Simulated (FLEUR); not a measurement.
# BeCo: exchange couplings by force theorems

Wanted: exchange couplings for BeCo, with the cost of each step.

Method: LDA (VWN); all-electron FLAPW, Dirac cores, scalar-relativistic bands, in FLEUR MaX-R8.1.

## Step 1: Set-up

Symmetry: Pm-3m, No. 221, cubic system. The conventional cell has a = 2.606 Å, b = 2.606 Å, c = 2.606 Å, α = 90.00°, β = 90.00°, γ = 90.00°. Nearest to Be lie 8 Co at 2.26 Å. Nearest to Co lie 8 Be at 2.26 Å. Farther neighbours are not listed.

A Monte Carlo run on the couplings is left out: the pairs it kept miss the mean-field temperature of the full set, or its coldest point had not settled.

## Step 2: Reference state

The force theorems are single passes in this state's potential, so it has to be converged first.

No symmetry is used, so that later steps may turn the spins freely; k and −k are joined. inpgen writes inp.xml from crystal.txt; cutoffs, mixing, functional, smearing and local orbitals are then set in the file. The k list scf (kpts.xml, not shown) is a Γ-centred 10×10×10 mesh; where the ranks do not divide the number of points, some are split in two of half the weight.

File inp.xml:

```
<?xml version="1.0" encoding="UTF-8" standalone="no"?>
<fleurInput fleurInputVersion="0.39">
   <comment>
      BeCo
   </comment>
   <calculationSetup>
      <cutoffs Kmax="4.0" Gmax="12.0" GmaxXC="12.0" numbands="0"/>
      <scfLoop itmax="90" minDistance="0.00002" maxIterBroyd="15" imix="Anderson" alpha="0.05" precondParam="0.0" spinf="2.0" sdNocoIR="T"/>
      <coreElectrons ctail="F" frcor="F" kcrel="0" coretail_lmax="0"/>
      <xcFunctional name="vwn" relativisticCorrections="F"/>
      <magnetism jspins="2" l_noco="F" l_ss="F">
         <qss>0.0 0.0 0.0</qss>
         <mtNocoParams l_mperp="F" l_mtNocoPot="F" l_relaxSQA="F" mag_mixing_scheme="0" mix_RelaxWeightOffD="1.0" l_constrained="F" mix_constr="1.0"/>
         <sourceFreeMag l_sourceFree="F" l_scaleMag="F" mag_scale="1.0"/>
      </magnetism>
      <soc l_soc="F" theta="0.0" phi="0.0" spav="F"/>
      <expertModes spex="0" secvar="F"/>
      <geometryOptimization l_f="F" forcealpha="1.0" forcemix="BFGS" epsdisp="0.00001" epsforce="0.00001"/>
      <ldaU l_linMix="F" mixParam="0.05" spinf="1.0"/>
   </calculationSetup>
   <cell>
      <bzIntegration valenceElectrons="19.0" mode="hist" fermiSmearingEnergy="0.00110248">
         <kPointListSelection listName="scf"/>
         <xi:include xmlns:xi="http://www.w3.org/2001/XInclude" href="kpts.xml"> </xi:include>
      </bzIntegration>
      <xi:include xmlns:xi="http://www.w3.org/2001/XInclude" href="sym.xml"> </xi:include>
      <bulkLattice scale="1.0">
         <bravaisMatrix>
            <row-1>    4.9246262807075993     0.0000000000000000     0.0000000000000000</row-1>
            <row-2>    0.0000000000000000     4.9246262807075993     0.0000000000000000</row-2>
            <row-3>    0.0000000000000000     0.0000000000000000     4.9246262807075993</row-3>
         </bravaisMatrix>
      </bulkLattice>
   </cell>
   <atomSpecies>
      <species name="Beryllium (Be)" element="Be" atomicNumber="4">
         <mtSphere radius="1.5" gridPoints="497" logIncrement="0.02"/>
         <atomicCutoffs lmax="6" lnonsphr="4"/>
         <electronConfig flipSpins="F">
            <coreConfig>(1s1/2)</coreConfig>
            <valenceConfig>(2s1/2)</valenceConfig>
         </electronConfig>
         <energyParameters s="2" p="2" d="3" f="4"/>
      </species>
      <species name="Cobalt (Co2.001" element="Co" atomicNumber="27">
         <mtSphere radius="2.4" gridPoints="793" logIncrement="0.015"/>
         <atomicCutoffs lmax="10" lnonsphr="8"/>
         <electronConfig flipSpins="F">
            <coreConfig>(1s1/2) (2s1/2) (2p1/2) (2p3/2)</coreConfig>
            <valenceConfig>(3s1/2) (3p1/2) (3p3/2) (4s1/2) (3d3/2) (3d5/2)</valenceConfig>
            <stateOccupation state="(3d3/2)" spinUp="1.5005" spinDown="1.2995"/>
            <stateOccupation state="(3d5/2)" spinUp="3.0" spinDown="1.2"/>
         </electronConfig>
         <energyParameters s="4" p="4" d="3" f="4"/>
         <lo type="SCLO" l="0" n="3" eDeriv="0"/>
         <lo type="SCLO" l="1" n="3" eDeriv="0"/>
      </species>
   </atomSpecies>
   <atomGroups>
      <atomGroup species="Beryllium (Be)">
         <relPos label="                   1">.0000000000 .0000000000 .0000000000</relPos>
         <force calculate="T" relaxXYZ="TTT"/>
         <nocoParams  alpha="0.0" beta="0.0"/>
      </atomGroup>
      <atomGroup species="Cobalt (Co2.001">
         <relPos label="                   2">1.000/2.000 1.000/2.000 1.000/2.000</relPos>
         <force calculate="T" relaxXYZ="TTT"/>
         <nocoParams  alpha="0.0" beta="0.0"/>
      </atomGroup>
   </atomGroups>
   <output dos="F" band="F" slice="F">
      <bandDOS minEnergy="-.5*Htr" maxEnergy="0.5*Htr" sigma="0.015" storeEVData="T"/>
      <plotting iplot="0" polar="F">
         <plot TwoD="T" vec1="  1.0  0.0  0.0" vec2="  0.0  1.0  0.0" vec3="  0.0  0.0  1.0" zero="  0.0  0.0  0.0" file="plot"/>
      </plotting>
      <moessbauerParams electricFieldGradient="F" isomerShift="F" coreHyperfine="F" valenceHyperfine="F"/>
   </output>
</fleurInput>
```

File crystal.txt:

```
BeCo
&input film=F cartesian=F /
2.60600000000  0.00000000000  0.00000000000
0.00000000000  2.60600000000  0.00000000000
0.00000000000  0.00000000000  2.60600000000
1.8897261246
1.0 1.0 1.0

2
4 0.00000000000  0.00000000000  0.00000000000
27 0.50000000000  0.50000000000  0.50000000000 : 2.001

&kpt div1=10 div2=10 div3=10 gamma=T /
```

Launch:

```bash
> OMP_NUM_THREADS=1 inpgen -f crystal.txt -nosym -noco > inpgen.log  # inp.xml is then edited as shown
> OMP_NUM_THREADS=1 mpirun -n 4 fleur_MPI > fleur.log
```

Log:

```text
Welcome to FLEUR        (www.flapw.de)
      MaX-Release 8.1          (www.max-centre.eu)

 ========== k-point set info ==========
 Selected k-point list: scf
 k-point list type: mesh
 0 x 0 x 0
 Number of k points: 504

 ------------Calculation Setup---------------------------
 Number of MPI-tasks      :            4
 Number of PE/node        :            4
 Number of OMP-threads    :            1
 k-points in parallel     :            4
 pe's per k-point         :            1
 No of k-point loops      :          126
 Eigenvalue solver        :       lapack
 Number of basis functions:          152
 Approximate size of matrices (H+S) per k-point:         0.001 GB
 --------------------------------------------------------
 Complex matrix made real
 Complex matrix made real
Nuclear radius smaller than smallest radial mesh point for atom type 1 -- skipping its core isomer shift
 Iteration:     1   Distance:      27.50060419 me/bohr^3
Nuclear radius smaller than smallest radial mesh point for atom type 1 -- skipping its core isomer shift
 Iteration:     2   Distance:      26.68811539 me/bohr^3
Nuclear radius smaller than smallest radial mesh point for atom type 1 -- skipping its core isomer shift
 Iteration:     3   Distance:      22.21302829 me/bohr^3
Nuclear radius smaller than smallest radial mesh point for atom type 1 -- skipping its core isomer shift
 Iteration:     4   Distance:       8.65008605 me/bohr^3
Nuclear radius smaller than smallest radial mesh point for atom type 1 -- skipping its core isomer shift
 Iteration:     5   Distance:       3.67108776 me/bohr^3
Nuclear radius smaller than smallest radial mesh point for atom type 1 -- skipping its core isomer shift
 Iteration:     6   Distance:       5.54264294 me/bohr^3
Nuclear radius smaller than smallest radial mesh point for atom type 1 -- skipping its core isomer shift
 Iteration:     7   Distance:       1.26290188 me/bohr^3
Nuclear radius smaller than smallest radial mesh point for atom type 1 -- skipping its core isomer shift
 Iteration:     8   Distance:       1.52334602 me/bohr^3
Nuclear radius smaller than smallest radial mesh point for atom type 1 -- skipping its core isomer shift
 Iteration:     9   Distance:       0.64134844 me/bohr^3
Nuclear radius smaller than smallest radial mesh point for atom type 1 -- skipping its core isomer shift
 Iteration:    10   Distance:       0.28230252 me/bohr^3
Nuclear radius smaller than smallest radial mesh point for atom type 1 -- skipping its core isomer shift
 Iteration:    11   Distance:       0.21905631 me/bohr^3
Nuclear radius smaller than smallest radial mesh point for atom type 1 -- skipping its core isomer shift
 Iteration:    12   Distance:       0.12589260 me/bohr^3
Nuclear radius smaller than smallest radial mesh point for atom type 1 -- skipping its core isomer shift
 Iteration:    13   Distance:       0.06597067 me/bohr^3
Nuclear radius smaller than smallest radial mesh point for atom type 1 -- skipping its core isomer shift
 Iteration:    14   Distance:       0.04307819 me/bohr^3
Nuclear radius smaller than smallest radial mesh point for atom type 1 -- skipping its core isomer shift
 Iteration:    15   Distance:       0.00763219 me/bohr^3
Nuclear radius smaller than smallest radial mesh point for atom type 1 -- skipping its core isomer shift
 Iteration:    16   Distance:       0.00747507 me/bohr^3
Nuclear radius smaller than smallest radial mesh point for atom type 1 -- skipping its core isomer shift
 Iteration:    17   Distance:       0.00279623 me/bohr^3
Nuclear radius smaller than smallest radial mesh point for atom type 1 -- skipping its core isomer shift
 Iteration:    18   Distance:       0.00187189 me/bohr^3
Nuclear radius smaller than smallest radial mesh point for atom type 1 -- skipping its core isomer shift
 Iteration:    19   Distance:       0.00034570 me/bohr^3
Nuclear radius smaller than smallest radial mesh point for atom type 1 -- skipping its core isomer shift
 Iteration:    20   Distance:       0.00059988 me/bohr^3
Nuclear radius smaller than smallest radial mesh point for atom type 1 -- skipping its core isomer shift
 Iteration:    21   Distance:       0.00017830 me/bohr^3
Nuclear radius smaller than smallest radial mesh point for atom type 1 -- skipping its core isomer shift
 Iteration:    22   Distance:       0.00001491 me/bohr^3

 ********************************************************************
 Run finished successfully
 Stop message:
   all done
 ********************************************************************

--- out.xml (last complete iteration) ---
<iteration numberForCurrentRun="   22" overallNumber="   22">
         <energyParameters units="Htr">
            <atomicEP atomType="1" spin="1" branch="2s" branchLowest="-3.23" branchHighest="3.77" value="0.0387426253"/>
            <atomicEP atomType="1" spin="1" branch="2p" branchLowest="-9.99" branchHighest="2.67" value="0.1608787779"/>
            <atomicEP atomType="1" spin="1" branch="3d" branchLowest="-9.99" branchHighest="6.12" value="0.3535986973"/>
            <atomicEP atomType="1" spin="1" branch="4f" branchLowest="-9.99" branchHighest="9.82" value="0.5134292246"/>
            <atomicEP atomType="2" spin="1" branch="4s" branchLowest="-3.14" branchHighest="1.51" value="0.1551617947"/>
            <atomicEP atomType="2" spin="1" branch="4p" branchLowest="-1.80" branchHighest="2.06" value="0.2917190544"/>
            <atomicEP atomType="2" spin="1" branch="3d" branchLowest="-9.99" branchHighest="0.36" value="0.2529039239"/>
            <atomicEP atomType="2" spin="1" branch="4f" branchLowest="-9.99" branchHighest="3.31" value="0.6086797785"/>
            <loAtomicEP atomType="2" spin="1" branch="3s" branchLowest="-32.36" branchHighest="-3.14" value="-3.1420234854"/>
            <loAtomicEP atomType="2" spin="1" branch="3p" branchLowest="-27.66" branchHighest="-1.80" value="-1.8088842915"/>
            <atomicEP atomType="1" spin="2" branch="2s" branchLowest="-3.23" branchHighest="3.77" value="0.0364082668"/>
            <atomicEP atomType="1" spin="2" branch="2p" branchLowest="-9.99" branchHighest="2.66" value="0.1585371259"/>
            <atomicEP atomType="1" spin="2" branch="3d" branchLowest="-9.99" branchHighest="6.12" value="0.3512416341"/>
            <atomicEP atomType="1" spin="2" branch="4f" branchLowest="-9.99" branchHighest="9.82" value="0.5110721162"/>
            <atomicEP atomType="2" spin="2" branch="4s" branchLowest="-3.12" branchHighest="1.52" value="0.1561699288"/>
            <atomicEP atomType="2" spin="2" branch="4p" branchLowest="-1.78" branchHighest="2.07" value="0.2919887437"/>
            <atomicEP atomType="2" spin="2" branch="3d" branchLowest="-9.99" branchHighest="0.38" value="0.2656259187"/>
            <atomicEP atomType="2" spin="2" branch="4f" branchLowest="-9.99" branchHighest="3.32" value="0.6083875561"/>
            <loAtomicEP atomType="2" spin="2" branch="3s" branchLowest="-32.35" branchHighest="-3.12" value="-3.1238196775"/>
            <loAtomicEP atomType="2" spin="2" branch="3p" branchLowest="-27.66" branchHighest="-1.78" value="-1.7912687542"/>
         </energyParameters>
         <bandgap value="0.0000000095" units="eV"/>
         <sumValenceSingleParticleEnergies value="-14.6243157240" units="Htr"/>
         <FermiEnergy value="0.3081968763" units="Htr"/>
         <valenceDensity>
            <mtCharges spin="1">
               <mtCharge atomType="1" total="0.2479974" s="0.0869068" p="0.1530156" d="0.0071622" f="0.0008139"/>
               <mtCharge atomType="2" total="8.5061456" s="1.2480916" p="3.2848163" d="3.9557255" f="0.0140515"/>
            </mtCharges>
            <mtCharges spin="2">
               <mtCharge atomType="1" total="0.2567904" s="0.0889480" p="0.1599361" d="0.0070423" f="0.0007743"/>
               <mtCharge atomType="2" total="8.0650420" s="1.2479552" p="3.2825357" d="3.5167721" f="0.0143748"/>
            </mtCharges>
            <spinDependentCharge spin="1" total="9.7074056" interstitial="0.9532626" mtSpheres="8.7541430"/>
            <spinDependentCharge spin="2" total="9.2925944" interstitial="0.9707619" mtSpheres="8.3218325"/>
            <totalCharge value="19.0000000000"/>
         </valenceDensity>
         <coreStates atomType="     1" atomicNumber="  4" spin="1" kinEnergy="      6.5798809243" eigValSum="     -3.2637144436" lostElectrons=" 0.002889">
            <state n="1" l="0" j="0.5" energy="-3.2637144436" weight="1.0000000000"/>
         </coreStates>
         <coreStates atomType="     1" atomicNumber="  4" spin="2" kinEnergy="      6.5790705089" eigValSum="     -3.2641790192" lostElectrons=" 0.002894">
            <state n="1" l="0" j="0.5" energy="-3.2641790192" weight="1.0000000000"/>
         </coreStates>
         <coreStates atomType="     2" atomicNumber=" 27" spin="1" kinEnergy="    623.0791982323" eigValSum="   -393.1385275626" lostElectrons=" 0.000000">
            <state n="1" l="0" j="0.5" energy="-277.7755837577" weight="1.0000000000"/>
            <state n="2" l="0" j="0.5" energy="-32.3575444730" weight="1.0000000000"/>
            <state n="2" l="1" j="0.5" energy="-28.0307193486" weight="1.0000000000"/>
            <state n="2" l="1" j="1.5" energy="-27.4873399917" weight="2.0000000000"/>
         </coreStates>
         <coreStates atomType="     2" atomicNumber=" 27" spin="2" kinEnergy="    623.1631776960" eigValSum="   -393.1070077241" lostElectrons=" 0.000000">
            <state n="1" l="0" j="0.5" energy="-277.7754768858" weight="1.0000000000"/>
            <state n="2" l="0" j="0.5" energy="-32.3480703392" weight="1.0000000000"/>
            <state n="2" l="1" j="0.5" energy="-28.0235395968" weight="1.0000000000"/>
            <state n="2" l="1" j="1.5" energy="-27.4799604512" weight="2.0000000000"/>
         </coreStates>
         <allElectronCharges>
            <spinDependentCharge spin="1" total="15.7074056" interstitial="0.9561520" mtSpheres="14.7512536"/>
            <spinDependentCharge spin="2" total="15.2925944" interstitial="0.9736555" mtSpheres="14.3189388"/>
            <totalCharge value="31.0000000046"/>
         </allElectronCharges>
         <magneticMomentsInMTSpheres units="muBohr">
            <globalMagMoment atomType="1" vec="0.00000   0.00000  -0.00879"/>
            <localMagMoment atomType="1" vec="0.00000   0.00000  -0.00879"/>
            <globalMagMoment atomType="2" vec="0.00000   0.00000   0.44110"/>
            <localMagMoment atomType="2" vec="0.00000   0.00000   0.44110"/>
         </magneticMomentsInMTSpheres>
         <moessbauerParams unitsHFF="kG" unitsIS="e/bohr^3" unitsEFG="Htr/bohr^2">
         </moessbauerParams>
         <totalEnergy value="    -1405.7932298995" units="Htr">
            <sumOfEigenvalues value="     -807.3977444735">
               <coreElectrons value="-792.7734287495"/>
               <valenceElectrons value="-14.6243157240"/>
            </sumOfEigenvalues>
            <densityCoulombPotentialIntegral value="-2153.3163905988"/>
            <densityEffectivePotentialIntegral value="-2232.8359242649"/>
            <chargeDenXCDenIntegral value="-60.0909083446"/>
            <FockExchangeEnergyValence value="0.0000000000"/>
            <FockExchangeEnergyCore value="0.0000000000"/>
            <atomTypeDependentContributions atomType="1">
               <electronNucleiInteractionDifferentMTs value="15.6163864053"/>
               <MadelungTerm value="-2.1835194630"/>
            </atomTypeDependentContributions>
            <atomTypeDependentContributions atomType="2">
               <electronNucleiInteractionDifferentMTs value="1670.0695387238"/>
               <MadelungTerm value="-6.6128614546"/>
            </atomTypeDependentContributions>
            <tkbTimesEntropy value="0.0001948159"/>
            <freeEnergy value="-1405.7934247154"/>
            <extrapolationTo0K value="-1405.7933273074"/>
         </totalEnergy>
         <densityConvergence units="me/bohr^3">
            <chargeDensity spin="1" distance="0.0000076713"/>
            <chargeDensity spin="2" distance="0.0000086704"/>
            <overallChargeDensity distance="0.0000067720"/>
            <spinDensity distance="0.0000149059"/>
         </densityConvergence>
      </iteration>
```

Elapsed: 2.1 min, on 4 MPI ranks of Intel Xeon Platinum 8488C (Sapphire Rapids), shared host; peak memory 0.54 GiB.

Read from the output:

| Item | Value |
| --- | --- |
| free energy | -38253.5879 eV |
| program's band gap on this mesh (in a metal only a level spacing) | 9.50e-9 eV |
| magnetization | 0.4148 μB |
| final state | ferromagnetic |
| largest moment | 0.4411 μB |

After 22 cycles the largest moment stands at 0.441 μB.

(Part 1 of 2 ends here.)

[Logs and program files are shortened in this print: banners, set-up blocks, solver, clock and traceback lines can be left out without a mark of their own.]

[Logs are printed without paths, hosts, clocks, repeated set-up lines and the standing remarks that a program may print on its own settings, such as how far it seeks lower states.]

[Hosts, paths, dates, database ids (printed as entryN), source tags and the programs' standing remarks are cut or masked in the printed files.]

[Where a cell is said to come from a database of computed structures, the database is the Materials Project.]
